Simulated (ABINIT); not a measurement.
# Beyond one shot: KMgH3 (Pm-3m)

Aim: iterate the self-energy on KMgH3 (Pm-3m) and follow the gap from cycle to cycle.

Main program and level: ABINIT 10.8.3; LDA and many-body steps on it, plane waves.

## 1. The structure

Symmetry: Pm-3m, No. 221, cubic system. Conventional cell: a = 4.025 Å, b = 4.025 Å, c = 4.025 Å, α = 90.00°, β = 90.00°, γ = 90.00°. Nearest to K lie 12 H at 2.85 Å. Nearest to Mg lie 6 H at 2.01 Å. H has 2 Mg at 2.01 Å and 8 H at 2.85 Å and 4 K at 2.85 Å nearest. Farther neighbours are not listed.

The cell and positions come from the Crystallography Open Database and are kept as given unless a step says otherwise.

## 2. Empty states on the mesh, 2×2×2 mesh, 58 bands

This step: ABINIT 10.8.3; DFT, LDA, plane waves, norm-conserving pseudopotentials.

The sums over transitions need many empty states on a uniform mesh; this step solves for them.

run.abi

```
acell 3*1.0 Angstrom
rprim 
  4.025000000000 0.000000000000 0.000000000000
  0.000000000000 4.025000000000 0.000000000000
  0.000000000000 0.000000000000 4.025000000000
ntypat 3
znucl 19 12 1
natom 5
typat 1 2 3 3 3
xred 
  0.000000000000 0.000000000000 0.000000000000
  0.500000000000 0.500000000000 0.500000000000
  0.000000000000 0.500000000000 0.500000000000
  0.500000000000 0.000000000000 0.500000000000
  0.500000000000 0.500000000000 0.000000000000
pp_dirpath "pseudos"
pseudos "K.upf, Mg.upf, H.upf"
ecut 38
ngkpt 2 2 2
nshiftk 1
shiftk 0 0 0
kptopt 1
chksymbreak 0
iscf -2
irdden 1
istwfk *1
nband 58
nbdbuf 4
tolwfr 1e-09
nstep 60
prtvol 0
indata_prefix "in"
outdata_prefix "out"
tmpdata_prefix "tmp"
```

The run is started by

```console
OMP_NUM_THREADS=1 mpirun -n 4 abinit run.abi > log
```

Numbers of over 12 decimals in the logs are rounded to 6 here.

What it wrote:

```text
.Version 10.8.3 of ABINIT. v10.8.2 released Aug 2026.

 Symmetries : space group Pm -3 m (#221); Bravais cP (primitive cubic)
[... echo of the input left out ...]
== DATASET  1 ==================================================================
-   mpi_nproc: 4, omp_nthreads: 1 (-1 if OMP is not activated)

--- !DatasetInfo
iteration_state: {dtset: 1, }
dimensions: {natom: 5, nkpt: 4, mband: 58, nsppol: 1, nspinor: 1, nspden: 1, mpw: 4950, }
cutoff_energies: {ecut:  38.0, pawecutdg:  -1.0, }
[...]
1.11668    1.22703    1.23724    1.23724    1.23724    1.35418    1.35418    1.38928
   1.44863    1.44863    1.44863    1.48357    1.48357    1.48357    1.49035    1.49035
   1.49035    1.58270
 prteigrs : prtvol=0 or 1, do not print more k-points.

== END DATASET(S) ==============================================================
================================================================================

 -outvars: echo values of variables after computation  --------
            nband          58
             nkpt           4
          spgroup         221
 [... the other variables as echoed above ...]

 Calculation completed.
```

Elapsed: 9 s, on 4 MPI ranks of Arm Neoverse V1, shared host; peak memory 0.28 GiB; 36 s of CPU time.

This step gave:

```
gap                                                           : 2.048 eV
k of the valence top                                          : 0.5, 0, 0
k of the conduction bottom                                    : 0.5, 0.5, 0.5
least direct gap                                              : 4.216 eV
k points computed                                             : 4
lowest point of the top converged band, above the valence top : 36.30 eV
```

On this mesh the gap is 2.048 eV.

The density comes from a self-consistent run that is not shown.

## 3. Screening, 2×2×2 mesh, 54 bands, screening to 106.1 eV

The RPA dielectric matrix is built and inverted for each q.

This step: RPA screening on LDA, plane waves, norm-conserving pseudopotentials.

Changes to run.abi since step 2:

```diff
@@ -23,10 +23,11 @@
 chksymbreak 0
-iscf -2
-irdden 1
 istwfk *1
-nband 58
-nbdbuf 4
-tolwfr 1e-09
-nstep 60
-prtvol 0
+occopt 1
+irdwfk 1
+optdriver 3
+nband 54
+ecuteps 3.9
+inclvkb 2
+awtr 1
+symchi 1
 indata_prefix "in"
```

What it wrote:

```text
.Version 10.8.3 of ABINIT. v10.8.2 released Aug 2026.

 Symmetries : space group Pm -3 m (#221); Bravais cP (primitive cubic)
[... echo of the input left out ...]
== DATASET  1 ==================================================================
-   mpi_nproc: 4, omp_nthreads: 1 (-1 if OMP is not activated)

--- !DatasetInfo
iteration_state: {dtset: 1, }
dimensions: {natom: 5, nkpt: 4, mband: 54, nsppol: 1, nspinor: 1, nspden: 1, mpw: 4950, }
cutoff_energies: {ecut:  38.0, pawecutdg:  -1.0, }
electrons: {nelect:   2.20000000E+01, charge:   0.00000000E+00, occopt:   1.00000000E+00, tsmear:   1.00000000E-02, }

 SCREENING: Calculation of the susceptibility and dielectric matrices

 Based on a program developped by R.W. Godby, V. Olevano, G. Onida, and L. Reining.
 Incorporated in ABINIT by V. Olevano, G.-M. Rignanese, and M. Torrent.
.Using double precision arithmetic ; gwpc =  8

[... cell and pseudopotentials left out ...]
--------------------------------------------------------------------------------

 ==== K-mesh for the wavefunctions ====
 Number of points in the irreducible wedge :     4
[... list of points left out ...]
 Together with 48 symmetry operations and time-reversal symmetry
 yields     8 points in the full Brillouin Zone.

 ==== Q-mesh for the screening function ====
 Number of points in the irreducible wedge :     4
[... list of points left out ...]
 Together with 48 symmetry operations and time-reversal symmetry
 yields     8 points in the full Brillouin Zone.

 setmesh: FFT mesh size selected  =    27x   27x   27
          total number of points  =        19683

 vcoul_init : cutoff-mode = AUXILIARY_FUNCTION
 q-points for optical limit:   1
     1)      0.000010    0.000020    0.000030

- screening: taking advantage of time-reversal symmetry
- Maximum band index for partially occupied states nbvw = 11
- Remaining bands to be divided among processors   nbcw = 43
- Number of bands treated by each node ~10

 Number of electrons calculated from density =   22.0000; Expected =   22.0000
 average of density, n =  0.049995
 r_s =    1.6839
 omega_plasma =   21.5685 [eV]

 calculating chi0 at frequencies [eV] :
  1    0.000000E+00    0.000000E+00
  2    0.000000E+00    2.156849E+01

--------------------------------------------------------------------------------
  q-point number  1        q = ( 0.000000, 0.000000, 0.000000) [r.l.u.]
--------------------------------------------------------------------------------
[... chi0 elements left out ...]
 For q-point:  0.000010 0.000020 0.000030
  dielectric constant =   4.3777
  dielectric constant without local fields =   4.9153

  Average fulfillment of the sum rule on Im[epsilon] for q-point    1 :     44.40  [%]
[... wings left out ...]
  q-point number  2        q = ( 0.500000, 0.000000, 0.000000) [r.l.u.]
--------------------------------------------------------------------------------
[... chi0 elements left out ...]
  Average fulfillment of the sum rule on Im[epsilon] for q-point    2 :     51.34  [%]

 [... 2 further q-points ...]
```

Elapsed: 4.5 s, on 4 MPI ranks; peak memory 0.48 GiB.

Numbers from this step:

* ε∞ with local fields, on this mesh, along the program's q direction: 4.378
* the same without local fields: 4.915
* plasma frequency: 21.57 eV
* plane waves in the screening matrix: 171

Local fields lower ε∞ by 11 %. On a Γ-centred mesh this coarse the value itself is usually too large, while a short band sum pulls it down.

## 4. G0W0

The self-energy is evaluated for the states that the input lists, and the levels follow from it, in one-shot runs by the linearised quasiparticle equation.

This step: G0W0 on LDA, plane waves, norm-conserving pseudopotentials.

Changes to run.abi since step 3:

```diff
@@ -26,8 +26,19 @@
 irdwfk 1
-optdriver 3
+optdriver 4
 nband 54
+gwcalctyp 0
+ecutsigx 38
+symsigma 1
+nkptgw 3
+kptgw 
+  0.5000000000 0.0000000000 0.0000000000
+  0.5000000000 0.5000000000 0.5000000000
+  0.0000000000 0.0000000000 0.0000000000
+bdgw 
+  10 13
+  9 15
+  10 14
 ecuteps 3.9
-inclvkb 2
-awtr 1
-symchi 1
+irdscr 1
+ppmodel 1
 indata_prefix "in"
```

What it wrote:

```text
.Version 10.8.3 of ABINIT. v10.8.2 released Aug 2026.

 Symmetries : space group Pm -3 m (#221); Bravais cP (primitive cubic)
[... echo of the input left out ...]
== DATASET  1 ==================================================================
-   mpi_nproc: 4, omp_nthreads: 1 (-1 if OMP is not activated)

--- !DatasetInfo
iteration_state: {dtset: 1, }
dimensions: {natom: 5, nkpt: 4, mband: 54, nsppol: 1, nspinor: 1, nspden: 1, mpw: 4950, }
cutoff_energies: {ecut:  38.0, pawecutdg:  -1.0, }
electrons: {nelect:   2.20000000E+01, charge:   0.00000000E+00, occopt:   1.00000000E+00, tsmear:   1.00000000E-02, }

 SIGMA: Calculation of the GW corrections

 Based on a program developped by R.W. Godby, V. Olevano, G. Onida, and L. Reining.
 Incorporated in ABINIT by V. Olevano, G.-M. Rignanese, and M. Torrent.
.Using double precision arithmetic ; gwpc =  8

[... cell and pseudopotentials left out ...]
--------------------------------------------------------------------------------

 ==== K-mesh for the wavefunctions ====
 Number of points in the irreducible wedge :     4
[... list of points left out ...]
 Together with 48 symmetry operations and time-reversal symmetry
 yields     8 points in the full Brillouin Zone.

 ==== Q-mesh for screening function ====
 Number of points in the irreducible wedge :     4
[... list of points left out ...]
 Together with 48 symmetry operations and time-reversal symmetry
 yields     8 points in the full Brillouin Zone.

 vcoul_init : cutoff-mode = AUXILIARY_FUNCTION
 q-points for optical limit:   1
     1)      0.000010    0.000020    0.000030
 setmesh: FFT mesh size selected  =    45x   45x   45
          total number of points  =        91125

 Number of electrons calculated from density =   22.0000; Expected =   22.0000
 average of density, n =  0.049995
 r_s =    1.6839
 omega_plasma =   21.5685 [eV]

 === KS Band Gaps ===
  >>>> For spin  1
   Minimum direct gap =   4.2158 [eV], located at k-point      :   0.5000  0.5000  0.5000
   Fundamental gap    =   2.0485 [eV], Top of valence bands at :   0.5000  0.0000  0.0000
                                       Bottom of conduction at :   0.5000  0.5000  0.5000
 SIGMA fundamental parameters:
 PLASMON POLE MODEL  1
 number of plane-waves for SigmaX                 4945
 number of plane-waves for SigmaC and W            171
 number of plane-waves for wavefunctions          4945
 number of bands                                    54
 number of independent spin polarizations            1
 number of spinorial components                      1
 number of k-points in IBZ                           4
 number of q-points in IBZ                           4
 number of symmetry operations                      48
 number of k-points in BZ                            8
 number of q-points in BZ                            8
 number of frequencies for dSigma/dE                 9
 frequency step for dSigma/dE [eV]                0.25
 number of omega for Sigma on real axis              0
 max omega for Sigma on real axis  [eV]           0.00
 zcut for avoiding poles [eV]                     0.10

 EPSILON^-1 parameters (SCR file):
 dimension of the eps^-1 matrix on file            171
 dimension of the eps^-1 matrix used               171
 number of plane-waves for wavefunctions          4945
 number of bands                                    54
 number of q-points in IBZ                           4
 number of frequencies                               2
 number of real frequencies                          1
 number of imag frequencies                          1

 matrix elements of self-energy operator (all in [eV])

 Perturbative Calculation

--- !SelfEnergy_ee
iteration_state: {dtset: 1, }
kpoint     : [   0.500,    0.000,    0.000, ]
spin       : 1
KS_gap     :    5.054
QP_gap     :    7.490
Delta_QP_KS:    2.436
data: !SigmaeeData |
     Band     E0 <VxcDFT>   SigX SigC(E0)      Z dSigC/dE  Sig(E)    E-E0       E
       10  -1.018 -10.065 -13.670   2.443   0.778  -0.286 -10.969  -0.904  -1.922
       11   1.864 -11.059 -14.320   2.147   0.786  -0.272 -11.934  -0.876   0.988
       12   6.918  -9.618  -4.223  -3.485   0.817  -0.224  -8.058   1.560   8.478
       13   6.918  -9.618  -4.223  -3.485   0.817  -0.224  -8.058   1.560   8.479

--- !SelfEnergy_ee
iteration_state: {dtset: 1, }
kpoint     : [   0.500,    0.500,    0.500, ]
spin       : 1
KS_gap     :    4.216
QP_gap     :    6.399
Delta_QP_KS:    2.184
data: !SigmaeeData |
     Band     E0 <VxcDFT>   SigX SigC(E0)      Z dSigC/dE  Sig(E)    E-E0       E
        9  -0.303 -10.514 -14.164   2.443   0.776  -0.289 -11.450  -0.937  -1.240
       10  -0.303 -10.514 -14.164   2.443   0.776  -0.289 -11.450  -0.937  -1.240
[...]
--- !SelfEnergy_ee
iteration_state: {dtset: 1, }
kpoint     : [   0.000,    0.000,    0.000, ]
spin       : 1
KS_gap     :    5.981
QP_gap     :    8.113
Delta_QP_KS:    2.132
data: !SigmaeeData |
     Band     E0 <VxcDFT>   SigX SigC(E0)      Z dSigC/dE  Sig(E)    E-E0       E
[...]
12   7.350  -9.313  -4.160  -3.558   0.814  -0.229  -8.015   1.298   8.648
       13   7.350  -9.313  -4.160  -3.558   0.814  -0.229  -8.015   1.298   8.648
       14   7.350  -9.313  -4.160  -3.558   0.814  -0.229  -8.015   1.298   8.648

== END DATASET(S) ==============================================================
================================================================================

 -outvars: echo values of variables after computation  --------
           etotal      0.0000000000E+00
            nband          54
             nkpt           4
          spgroup         221
 [... the other variables as echoed above ...]

 Calculation completed.
```

Elapsed: 5 s, on 4 MPI ranks; peak memory 0.64 GiB.

Numbers from this step:

```yaml
g0w0_gap_on_the_points_computed: 4.171 eV
starting_gap_on_the_mesh: 2.048 eV
k_of_the_valence_top: 0.5, 0, 0
k_of_the_conduction_bottom: 0.5, 0.5, 0.5
z_at_the_valence_top: 0.786
z_at_the_conduction_bottom: 0.818
least_direct_g0w0_gap_on_the_computed_points: 6.399 eV
```

The gap on the mesh goes from 2.05 eV to 4.17 eV, a correction of +2.12 eV.

## 5. evGW0, cycle 1

This step: evGW0 on LDA, plane waves, norm-conserving pseudopotentials.

Changes to run.abi since step 4:

```diff
@@ -28,14 +28,16 @@
 nband 54
-gwcalctyp 0
+gwcalctyp 10
 ecutsigx 38
 symsigma 1
-nkptgw 3
+nkptgw 4
 kptgw 
+  0.0000000000 0.0000000000 0.0000000000
   0.5000000000 0.0000000000 0.0000000000
+  0.5000000000 0.5000000000 0.0000000000
   0.5000000000 0.5000000000 0.5000000000
-  0.0000000000 0.0000000000 0.0000000000
 bdgw 
-  10 13
-  9 15
-  10 14
+  9 19
+  9 19
+  9 19
+  9 19
 ecuteps 3.9
```

What it wrote:

```text
.Version 10.8.3 of ABINIT. v10.8.2 released Aug 2026.

 Symmetries : space group Pm -3 m (#221); Bravais cP (primitive cubic)
[... echo of the input left out ...]
== DATASET  1 ==================================================================
-   mpi_nproc: 4, omp_nthreads: 1 (-1 if OMP is not activated)

--- !DatasetInfo
iteration_state: {dtset: 1, }
dimensions: {natom: 5, nkpt: 4, mband: 54, nsppol: 1, nspinor: 1, nspden: 1, mpw: 4950, }
cutoff_energies: {ecut:  38.0, pawecutdg:  -1.0, }
electrons: {nelect:   2.20000000E+01, charge:   0.00000000E+00, occopt:   1.00000000E+00, tsmear:   1.00000000E-02, }

 SIGMA: Calculation of the GW corrections

 Based on a program developped by R.W. Godby, V. Olevano, G. Onida, and L. Reining.
 Incorporated in ABINIT by V. Olevano, G.-M. Rignanese, and M. Torrent.
.Using double precision arithmetic ; gwpc =  8

[... cell and pseudopotentials left out ...]
--------------------------------------------------------------------------------

 ==== K-mesh for the wavefunctions ====
 Number of points in the irreducible wedge :     4
[... list of points left out ...]
 Together with 48 symmetry operations and time-reversal symmetry
 yields     8 points in the full Brillouin Zone.

 ==== Q-mesh for screening function ====
 Number of points in the irreducible wedge :     4
[... list of points left out ...]
 Together with 48 symmetry operations and time-reversal symmetry
 yields     8 points in the full Brillouin Zone.

 vcoul_init : cutoff-mode = AUXILIARY_FUNCTION
 q-points for optical limit:   1
     1)      0.000010    0.000020    0.000030
 setmesh: FFT mesh size selected  =    45x   45x   45
          total number of points  =        91125

 Number of electrons calculated from density =   22.0000; Expected =   22.0000
[...]
--- !SelfEnergy_ee
iteration_state: {dtset: 1, }
kpoint     : [   0.500,    0.500,    0.000, ]
spin       : 1
KS_gap     :    5.263
QP_gap     :    7.429
Delta_QP_KS:    2.166
data: !SigmaeeData |
     Band     E_DFT   <VxcDFT>   E(N-1)  <Hhartree>   SigX  SigC[E(N-1)]    Z     dSigC/dE  Sig[E(N)]  DeltaE  E(N)_pert E(N)_diago
[...]
--- !SelfEnergy_ee
iteration_state: {dtset: 1, }
kpoint     : [   0.500,    0.500,    0.500, ]
spin       : 1
KS_gap     :    4.216
QP_gap     :    6.399
Delta_QP_KS:    2.184
data: !SigmaeeData |
     Band     E_DFT   <VxcDFT>   E(N-1)  <Hhartree>   SigX  SigC[E(N-1)]    Z     dSigC/dE  Sig[E(N)]  DeltaE  E(N)_pert E(N)_diago
[...]
18    11.830   -13.568    11.830    25.398    -6.489    -3.725     0.792    -0.262   -10.911     2.657    14.486    15.183
       19    12.177    -8.967    12.177    21.144    -2.920    -4.298     0.794    -0.259    -7.578     1.389    13.566    15.183

 New Fermi energy :        1.136690E-01 Ha ,    3.093092E+00 eV

 === QP Band Gaps ===
  >>>> For spin  1
   Minimum direct gap =   6.9467 [eV], located at k-point      :   0.5000  0.5000  0.5000
   Fundamental gap    =   4.6860 [eV], Top of valence bands at :   0.5000  0.0000  0.0000
                                       Bottom of conduction at :   0.5000  0.5000  0.5000

 writing QP data on file : out_QPS

 Convergence of QP corrections
 >>>>> For spin  1 <<<<<
.  kptgw no:  1; Maximum DeltaE = (  -0.834   0.000) for band index: 11
.  kptgw no:  2; Maximum DeltaE = (  -0.876   0.000) for band index: 11
.  kptgw no:  3; Maximum DeltaE = (  -0.972   0.000) for band index: 11
.  kptgw no:  4; Maximum DeltaE = (  -0.937  -0.000) for band index:  9

== END DATASET(S) ==============================================================
================================================================================

 -outvars: echo values of variables after computation  --------
           etotal      0.0000000000E+00
            nband          54
             nkpt           4
          spgroup         221
 [... the other variables as echoed above ...]

 Calculation completed.
```

The job ended after 9.1 s (4 MPI ranks; peak memory 0.74 GiB; 36 s of CPU time).

Numbers from this step:

- quasiparticle gap on the mesh: 4.686 eV
- gap of the density functional on the mesh: 2.048 eV
- k of the valence top: 0.5, 0, 0
- k of the conduction bottom: 0.5, 0.5, 0.5
- Z at the valence top: 0.786
- Z at the conduction bottom: 0.818
- least direct quasiparticle gap on the computed points: 6.947 eV

Against G0W0 in ABINIT (2×2×2 mesh, 54 bands, screening to 106.1 eV, Godby-Needs plasmon pole), the gap moves by +0.515 eV. This first cycle still uses the starting levels; it takes the full correction, at all points of the mesh, and its linearised value is 4.171 eV.

## 6. evGW0, cycle 2

The corrected levels of the last cycle go back in.

Changes to run.abi since step 5:

```diff
@@ -45,2 +45,3 @@
 ppmodel 1
+irdqps 1
 indata_prefix "in"
```

What it wrote:

```text
.Version 10.8.3 of ABINIT. v10.8.2 released Aug 2026.

 Symmetries : space group Pm -3 m (#221); Bravais cP (primitive cubic)
[... echo of the input left out ...]
== DATASET  1 ==================================================================
-   mpi_nproc: 4, omp_nthreads: 1 (-1 if OMP is not activated)

--- !DatasetInfo
iteration_state: {dtset: 1, }
dimensions: {natom: 5, nkpt: 4, mband: 54, nsppol: 1, nspinor: 1, nspden: 1, mpw: 4950, }
cutoff_energies: {ecut:  38.0, pawecutdg:  -1.0, }
[...]
.  kptgw no:  2; Maximum DeltaE = (   0.076   0.000) for band index: 11
.  kptgw no:  3; Maximum DeltaE = (   0.086  -0.000) for band index: 11
.  kptgw no:  4; Maximum DeltaE = (   0.082  -0.000) for band index: 10

== END DATASET(S) ==============================================================
================================================================================

 -outvars: echo values of variables after computation  --------
           etotal      0.0000000000E+00
            nband          54
             nkpt           4
          spgroup         221
 [... the other variables as echoed above ...]

 Calculation completed.
```

Run time: 9.1 s. Hardware: 4 MPI ranks; peak memory 0.74 GiB.

Numbers from this step:

* quasiparticle gap on the mesh: 4.487 eV
* gap of the density functional on the mesh: 2.048 eV
* k of the valence top: 0.5, 0, 0
* k of the conduction bottom: 0.5, 0.5, 0.5
* least direct quasiparticle gap on the computed points: 6.739 eV

Against the cycle before, the gap moves by −0.199 eV.

[end of part 1 of 3]

[Paths, hosts, dates, memory and timing lines, banners, echoed tables and standing remarks are left out of the program output.]

[Logs are printed without paths, hosts, clocks, repeated set-up lines and the standing remarks that a program may print on its own settings, such as how far it seeks lower states.]

[Runs of the session that timed out or met a known fault of the program may be left out.]

[Hosts, paths, dates, database ids (printed as entryN), source tags and the programs' standing remarks are cut or masked in the printed files.]

[G0W0 gaps are taken among the corrected bands and points alone; a level outside them can change the order at an edge.]

[Where the unnamed code stands beside ABINIT at settings called matched, ABINIT's density can come from a denser mesh and the files from another edition; pairs whose starting gaps differed by over 0.03 eV were left out, so agreement reads better than it is.]
